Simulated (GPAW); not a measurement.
# 1T-HfSSe monolayer in an electric field

Aim: the dipole that a field along the normal induces in 1T-HfSSe monolayer.

Method: GPAW, PAW setups; layer in a repeated cell with vacuum, relaxation of atoms and in-plane cell, in the first sound run; inputs show where later runs differ, in GPAW 26.7.0.

## 1. The structure

The cell holds 3 atoms: 1 Se, 1 Hf and 1 S. Cell: a = 3.700 Å, b = 3.700 Å, c = 17.362 Å, α = 90.0°, β = 90.0°, γ = 120.0°. Vacuum lies along c.

## 2. Relaxation

The atoms are relaxed first, since the surface dipole, and with it the work function, follows the positions of the outer layers.

Input file run.py:

```python
import json
import numpy as np
from ase import Atoms
from ase.filters import FrechetCellFilter
from ase.optimize import BFGS
from gpaw import GPAW, PW

slab = Atoms(
    ['Se', 'Hf', 'S'],
    positions=[
        [1.85000, 1.06810, 7.00000],
        [0.00000, 0.00000, 8.80241],
        [-0.00000, 2.13620, 10.36212]],
    cell=[[3.7, 0.0, 0.0], [-1.85, 3.20429, 0.0], [0.0, 0.0, 17.3621]],
    pbc=[True, True, True])

slab.calc = GPAW(mode=PW(600), xc='PBE', kpts={'size': (9, 9, 1), 'gamma': True},
                 occupations={'name': 'fermi-dirac', 'width': 0.05}, nbands='160%',
                 convergence={'density': 1e-05}, maxiter=200,
                 symmetry={'tolerance': 1e-3}, txt='slab.txt')
result = {}
# The in-plane cell is free; stress needs a cell that repeats along all three vectors
path = []
opt = BFGS(FrechetCellFilter(slab, mask=[1, 1, 0, 0, 0, 1]), maxstep=0.2)
opt.attach(lambda: path.append((slab.get_potential_energy(), slab.positions.tolist(), slab.get_forces().tolist())))
result['relaxed'] = bool(opt.run(fmax=0.02, steps=45))
result['path'] = path
result['cell'] = slab.cell.tolist()
print('in-plane lattice', slab.cell.cellpar().round(4)[[0, 1, 5]])
energy = slab.get_potential_energy()
fermi = slab.calc.get_fermi_level()
v = slab.calc.get_electrostatic_potential().mean((0, 1)) - fermi
n = slab.calc.get_pseudo_density().mean((0, 1))
L = slab.cell[2, 2]
z = np.arange(len(v)) * L / len(v)
low, high = slab.positions[:, 2].min(), slab.positions[:, 2].max()
below, above = np.interp([low - 4.8, high + 4.8], z, v)
slopes = [np.interp(x, z, np.gradient(v, z)) for x in (low - 4.8, high + 4.8)]
eps = np.array([[slab.calc.get_eigenvalues(k, s) for k in range(len(slab.calc.get_ibz_k_points()))]
                for s in range(slab.calc.get_number_of_spins())]) - fermi
top, bottom = eps[eps < 0].max(), eps[eps > 0].min()
dipole = slab.get_dipole_moment()[2]
print(f'energy {energy:.4f} eV, Fermi level {fermi:.4f} eV, dipole {dipole:.5f} e A')
print(f'potential 4.8 A off the faces, from the Fermi level: lower {below:.4f} eV, upper {above:.4f} eV')
print(f'slope of the potential there: lower {slopes[0]:.5f}, upper {slopes[1]:.5f} eV/A')
print(f'nearest levels on the mesh: {top:.4f} and {bottom:.4f} eV')
print('magnetic moment', round(slab.get_magnetic_moment(), 3))
result.update(energy=energy, fermi=fermi, dipole=dipole, below=below, above=above, slopes=slopes, edges=[top, bottom],
              z=z.tolist(), v=v.tolist(), n=n.tolist(), positions=slab.positions.tolist(),
              forces=slab.get_forces(apply_constraint=False).tolist(), moments=slab.get_magnetic_moments().tolist())
json.dump(result, open('result.json', 'w'))
```

The run is started by

```
$ OMP_NUM_THREADS=1 OPENBLAS_NUM_THREADS=1 python run.py
```

Output:

```text
Step          Energy          fmax
BFGS:    0      -19.195697        1.730759
BFGS:    1      -19.283826        1.461026
BFGS:    2      -19.453245        0.547740
BFGS:    3      -19.462791        0.317845
BFGS:    4      -19.467849        0.243969
BFGS:    5      -19.484494        0.146170
BFGS:    6      -19.486314        0.055563
BFGS:    7      -19.486510        0.009099
in-plane lattice [  3.7125   3.7125 120.    ]
energy -19.4865 eV, Fermi level -1.4563 eV, dipole 0.00186 e A
potential 4.8 A off the faces, from the Fermi level: lower 5.4185 eV, upper 5.4108 eV
slope of the potential there: lower 0.00157, upper 0.00166 eV/A
nearest levels on the mesh: -0.4044 and 0.4619 eV
magnetic moment 0.0
```

Wall time 3.5 min (1 thread of Arm Neoverse V2, shared host); peak memory 0.37 GiB.

This step gave:

```yaml
dipole_along_the_normal: 0.001862 e·Å
levels_nearest_the_fermi_level_on_the_mesh: -0.4044, 0.4619 eV from the Fermi level
```

The electrostatic potential energy of an electron (without an applied field's), less the Fermi level, planar mean by z:

z (Å), electrostatic potential energy of an electron (without an applied field's), less the Fermi level, planar mean (eV) and a bar from the least value:
```
      0.0        5.4 ##############################
      0.5        5.4 ##############################
      1.0        5.4 ##############################
      1.5        5.4 ##############################
      2.0        5.4 ##############################
      2.5        5.4 ##############################
      3.0        5.4 ##############################
      3.5        5.4 ##############################
      4.0        5.4 ##############################
      4.5        5.4 ##############################
      5.0        5.4 ##############################
      5.5        5.1 ##############################
      6.0        4.2 ############################
      6.5       -0.2 ######################
      7.0      -12.6 ####
      7.5      -10.0 ########
      8.0       -5.2 ###############
      8.5      -13.3 ###
      9.0      -15.3 
      9.5       -7.4 ###########
     10.0      -12.0 #####
     10.5       -7.0 ############
     11.0        2.3 ##########################
     11.5        4.8 #############################
     12.0        5.3 ##############################
     12.5        5.4 ##############################
     13.0        5.4 ##############################
     13.5        5.4 ##############################
     14.0        5.4 ##############################
     14.5        5.4 ##############################
     15.0        5.4 ##############################
     15.5        5.4 ##############################
     16.0        5.4 ##############################
     16.5        5.4 ##############################
     17.0        5.4 ##############################
```

The pseudo valence density, planar mean by z:

```csv
z (Å),"pseudo valence density, planar mean (e/Å³)"
3.5,3.3e-5
4.0,1.5e-4
4.5,6.7e-4
5.0,0.00310
5.5,0.0145
6.0,0.0653
6.5,0.226
7.0,0.246
7.5,0.355
8.0,0.354
8.5,0.664
9.0,0.782
9.5,0.438
10.0,0.371
10.5,0.319
11.0,0.152
11.5,0.0360
12.0,0.00721
12.5,0.00144
13.0,3.0e-4
13.5,6.5e-5
```

The relaxation lowered the energy of the cell by 0.291 eV (energies extrapolated to zero smearing; the optimiser's log prints free energies). The largest force left on a free atom is 0.0091 eV/Å.

## 3. Plane waves, PBE

The work function is the vacuum plateau of the electrostatic potential less the Fermi level; a dipole layer lets the two faces have plateaus of their own.

This step: GPAW, PAW setups; slab in vacuum (GPAW 26.7.0).

The cell differs from the one that the last finished run ended in (c 17.362 → 17.020 Å).

Changes to run.py since step 2:

```diff
@@ -3,4 +3,2 @@
 from ase import Atoms
-from ase.filters import FrechetCellFilter
-from ase.optimize import BFGS
 from gpaw import GPAW, PW
@@ -10,21 +8,14 @@
     positions=[
-        [1.85000, 1.06810, 7.00000],
-        [0.00000, 0.00000, 8.80241],
-        [-0.00000, 2.13620, 10.36212]],
-    cell=[[3.7, 0.0, 0.0], [-1.85, 3.20429, 0.0], [0.0, 0.0, 17.3621]],
-    pbc=[True, True, True])
+        [1.85624, 1.07170, 7.00000],
+        [-0.00000, -0.00000, 8.62772],
+        [0.00000, 2.14341, 10.01983]],
+    cell=[[3.71249, -0.0, 0.0], [-1.85624, 3.2151, 0.0], [0.0, 0.0, 17.0198]],
+    pbc=[True, True, False])
 
-slab.calc = GPAW(mode=PW(600), xc='PBE', kpts={'size': (9, 9, 1), 'gamma': True},
+slab.calc = GPAW(mode=PW(400), xc='PBE', kpts={'size': (9, 9, 1), 'gamma': True},
                  occupations={'name': 'fermi-dirac', 'width': 0.05}, nbands='160%',
                  convergence={'density': 1e-05}, maxiter=200,
+                 poissonsolver={'dipolelayer': 'xy'},
                  symmetry={'tolerance': 1e-3}, txt='slab.txt')
 result = {}
-# The in-plane cell is free; stress needs a cell that repeats along all three vectors
-path = []
-opt = BFGS(FrechetCellFilter(slab, mask=[1, 1, 0, 0, 0, 1]), maxstep=0.2)
-opt.attach(lambda: path.append((slab.get_potential_energy(), slab.positions.tolist(), slab.get_forces().tolist())))
-result['relaxed'] = bool(opt.run(fmax=0.02, steps=45))
-result['path'] = path
-result['cell'] = slab.cell.tolist()
-print('in-plane lattice', slab.cell.cellpar().round(4)[[0, 1, 5]])
 energy = slab.get_potential_energy()
```

Output:

```text
energy -19.4640 eV, Fermi level -1.3772 eV, dipole 0.00134 e A
potential 4.8 A off the faces, from the Fermi level: lower 5.4257 eV, upper 5.4053 eV
slope of the potential there: lower -0.00006, upper 0.00003 eV/A
nearest levels on the mesh: -0.4047 and 0.4622 eV
magnetic moment 0.0
```

Elapsed: 19 s, on 1 thread; peak memory 0.19 GiB.

This step gave:

| Property | Result |
| --- | --- |
| dipole along the normal | 0.001341 e·Å |
| levels nearest the Fermi level on the mesh | -0.4047, 0.4622 eV from the Fermi level |
| upper work function | 5.405 eV |
| lower work function | 5.426 eV |
| upper ionisation energy | 5.810 eV |

Electrostatic potential energy of an electron (without an applied field's), less the Fermi level, planar mean against z:

z (Å), electrostatic potential energy of an electron (without an applied field's), less the Fermi level, planar mean (eV) and a bar from the least value:
```
      0.0        5.4 ##############################
      0.5        5.4 ##############################
      1.0        5.4 ##############################
      1.5        5.4 ##############################
      2.0        5.4 ##############################
      2.5        5.4 ##############################
      3.0        5.4 ##############################
      3.5        5.4 ##############################
      4.0        5.4 ##############################
      4.5        5.4 ##############################
      5.0        5.3 ##############################
      5.5        5.0 #############################
      6.0        3.3 ###########################
      6.5       -3.5 ##################
      7.0      -15.1 #
      7.5       -6.7 #############
      8.0       -7.0 #############
      8.5      -16.1 
      9.0      -12.2 #####
      9.5       -7.3 ############
     10.0      -13.7 ###
     10.5       -2.6 ###################
     11.0        3.6 ###########################
     11.5        5.0 #############################
     12.0        5.3 ##############################
     12.5        5.4 ##############################
     13.0        5.4 ##############################
     13.5        5.4 ##############################
     14.0        5.4 ##############################
     14.5        5.4 ##############################
     15.0        5.4 ##############################
     15.5        5.4 ##############################
     16.0        5.4 ##############################
     16.5        5.4 ##############################
```

Table of pseudo valence density, planar mean by z:

```csv
z (Å),"pseudo valence density, planar mean (e/Å³)"
0.00,-1.4e-6
0.64,1.5e-6
1.06,1.6e-6
1.70,-1.3e-6
2.34,3.4e-6
2.98,9.9e-6
3.40,3.9e-5
4.04,2.8e-4
4.68,0.00193
5.32,0.0137
5.74,0.0498
6.38,0.250
7.02,0.189
7.45,0.382
8.08,0.437
8.72,0.867
9.36,0.427
9.79,0.387
10.42,0.308
11.06,0.0789
11.49,0.0211
12.13,0.00273
12.76,3.6e-4
13.40,5.0e-5
13.83,1.4e-5
14.47,0
15.11,1.6e-6
15.74,-1.2e-6
16.17,-1.3e-6
16.81,1.4e-6
```

The layer is gapped, so the Fermi level lies somewhere inside the gap, set by smearing and numerics, and these work functions are no property of the material; the band edges below the vacuum level are. The potential is flat to 6.2e-5 eV/Å where it is read, so the vacuum is wide enough.

## 4. In a field

A uniform field along the normal polarises the slab; the atoms stay fixed, so this is the electronic response alone.

Changes to run.py since step 3:

```diff
@@ -4,2 +4,3 @@
 from gpaw import GPAW, PW
+from gpaw.external import ConstantElectricField
 
@@ -18,2 +19,3 @@
                  poissonsolver={'dipolelayer': 'xy'},
+                 external=ConstantElectricField(-0.2, [0, 0, 1]),
                  symmetry={'tolerance': 1e-3}, txt='slab.txt')
```

Output:

```text
energy -19.4703 eV, Fermi level -1.3692 eV, dipole -0.06373 e A
potential 4.8 A off the faces, from the Fermi level: lower 4.9211 eV, upper 5.8872 eV
slope of the potential there: lower -0.00003, upper 0.00006 eV/A
nearest levels on the mesh: -0.3997 and 0.4571 eV
magnetic moment 0.0
```

The job ended after 62 s (1 thread; peak memory 0.26 GiB).

This step gave:

- dipole along the normal: -0.06373 e·Å
- levels nearest the Fermi level on the mesh: -0.3997, 0.4571 eV from the Fermi level
- potential below the slab, the applied field's own ramp left out: 4.921 eV from the Fermi level
- potential above the slab, the applied field's own ramp left out: 5.887 eV from the Fermi level

Table of electrostatic potential energy of an electron (without an applied field's), less the Fermi level, planar mean by z:

z (Å), electrostatic potential energy of an electron (without an applied field's), less the Fermi level, planar mean (eV) and a bar from the least value:
```
      0.0        5.4 #############################
      0.5        4.9 #############################
      1.0        4.9 #############################
      1.5        4.9 #############################
      2.0        4.9 #############################
      2.5        4.9 #############################
      3.0        4.9 #############################
      3.5        4.9 #############################
      4.0        4.9 #############################
      4.5        4.9 #############################
      5.0        4.8 #############################
      5.5        4.5 ############################
      6.0        2.8 ##########################
      6.5       -3.9 #################
      7.0      -15.4 #
      7.5       -6.9 #############
      8.0       -7.0 ############
      8.5      -16.1 
      9.0      -12.1 #####
      9.5       -7.2 ############
     10.0      -13.4 ####
     10.5       -2.3 ###################
     11.0        4.0 ###########################
     11.5        5.5 #############################
     12.0        5.8 ##############################
     12.5        5.9 ##############################
     13.0        5.9 ##############################
     13.5        5.9 ##############################
     14.0        5.9 ##############################
     14.5        5.9 ##############################
     15.0        5.9 ##############################
     15.5        5.9 ##############################
     16.0        5.9 ##############################
     16.5        5.9 ##############################
```

Force by atom:

```csv
atom,x (eV/Å),y (eV/Å),z (eV/Å),size
Se1,0.0000,0.0000,0.0358,0.0358
Hf2,0.0000,0.0000,-0.0829,0.0829
S3,0.0000,0.0000,0.0470,0.0470
```

The dipole is now -0.0637 e Å, against 0.0013 in the run without a field.

## 5. Field on

Changes to run.py since step 4:

```diff
@@ -19,3 +19,3 @@
                  poissonsolver={'dipolelayer': 'xy'},
-                 external=ConstantElectricField(-0.2, [0, 0, 1]),
+                 external=ConstantElectricField(-0.1, [0, 0, 1]),
                  symmetry={'tolerance': 1e-3}, txt='slab.txt')
```

Output:

```text
energy -19.4655 eV, Fermi level -1.3728 eV, dipole -0.03119 e A
potential 4.8 A off the faces, from the Fermi level: lower 5.1728 eV, upper 5.6457 eV
slope of the potential there: lower -0.00004, upper 0.00005 eV/A
nearest levels on the mesh: -0.4022 and 0.4597 eV
magnetic moment 0.0
```

It took 62 s on 1 thread; peak memory 0.26 GiB.

This step gave:

* dipole along the normal: -0.03119 e·Å
* levels nearest the Fermi level on the mesh: -0.4022, 0.4597 eV from the Fermi level
* potential below the slab, the applied field's own ramp left out: 5.173 eV from the Fermi level
* potential above the slab, the applied field's own ramp left out: 5.646 eV from the Fermi level

Electrostatic potential energy of an electron (without an applied field's), less the Fermi level, planar mean against z:

```csv
z (Å),"electrostatic potential energy of an electron (without an applied field's), less the Fermi level, planar mean (eV)"
0.0,5.41
0.5,5.17
1.0,5.17
1.5,5.17
2.0,5.17
2.5,5.17
3.0,5.17
3.5,5.17
4.0,5.17
4.5,5.15
5.0,5.08
5.5,4.72
6.0,3.06
6.5,-3.73
7.0,-15.3
7.5,-6.81
8.0,-7.00
8.5,-16.1
9.0,-12.1
9.5,-7.26
10.0,-13.6
10.5,-2.45
11.0,3.82
11.5,5.27
12.0,5.57
12.5,5.63
13.0,5.64
13.5,5.64
14.0,5.65
14.5,5.65
15.0,5.65
15.5,5.65
16.0,5.65
16.5,5.65
```

The dipole is now -0.0312 e Å, against 0.0013 in the run without a field.

## 6. Field on

Changes to run.py since step 5:

```diff
@@ -19,3 +19,3 @@
                  poissonsolver={'dipolelayer': 'xy'},
-                 external=ConstantElectricField(-0.1, [0, 0, 1]),
+                 external=ConstantElectricField(-0.05, [0, 0, 1]),
                  symmetry={'tolerance': 1e-3}, txt='slab.txt')
```

Output:

```text
energy -19.4644 eV, Fermi level -1.3749 eV, dipole -0.01492 e A
potential 4.8 A off the faces, from the Fermi level: lower 5.2991 eV, upper 5.5253 eV
slope of the potential there: lower -0.00005, upper 0.00004 eV/A
nearest levels on the mesh: -0.4035 and 0.4609 eV
magnetic moment 0.0
```

The job ended after 62 s (1 thread; peak memory 0.26 GiB).

Table of electrostatic potential energy of an electron (without an applied field's), less the Fermi level, planar mean by z:

```csv
z (Å),"electrostatic potential energy of an electron (without an applied field's), less the Fermi level, planar mean (eV)"
0.0,5.41
0.5,5.30
1.0,5.30
1.5,5.30
2.0,5.30
2.5,5.30
3.0,5.30
3.5,5.30
4.0,5.29
4.5,5.28
5.0,5.20
5.5,4.84
6.0,3.17
6.5,-3.64
7.0,-15.2
7.5,-6.76
8.0,-6.97
8.5,-16.1
9.0,-12.2
9.5,-7.30
10.0,-13.7
10.5,-2.54
11.0,3.72
11.5,5.16
12.0,5.45
12.5,5.51
13.0,5.52
13.5,5.52
14.0,5.53
14.5,5.53
15.0,5.53
15.5,5.53
16.0,5.53
16.5,5.53
```

## 7. Field on

Changes to run.py since step 6:

```diff
@@ -19,3 +19,3 @@
                  poissonsolver={'dipolelayer': 'xy'},
-                 external=ConstantElectricField(-0.05, [0, 0, 1]),
+                 external=ConstantElectricField(0.05, [0, 0, 1]),
                  symmetry={'tolerance': 1e-3}, txt='slab.txt')
```

Output:

```text
energy -19.4645 eV, Fermi level -1.3797 eV, dipole 0.01762 e A
potential 4.8 A off the faces, from the Fermi level: lower 5.5525 eV, upper 5.2854 eV
slope of the potential there: lower -0.00007, upper 0.00003 eV/A
nearest levels on the mesh: -0.4060 and 0.4635 eV
magnetic moment 0.0
```

Run time: 65 s. Hardware: 1 thread; peak memory 0.26 GiB.

(Part 1 of 2 ends here.)

[Logs are printed without paths, hosts, clocks, repeated set-up lines and the standing remarks that a program may print on its own settings, such as how far it seeks lower states.]

[Hosts, paths, dates, database ids (printed as entryN), source tags and the programs' standing remarks are cut or masked in the printed files.]
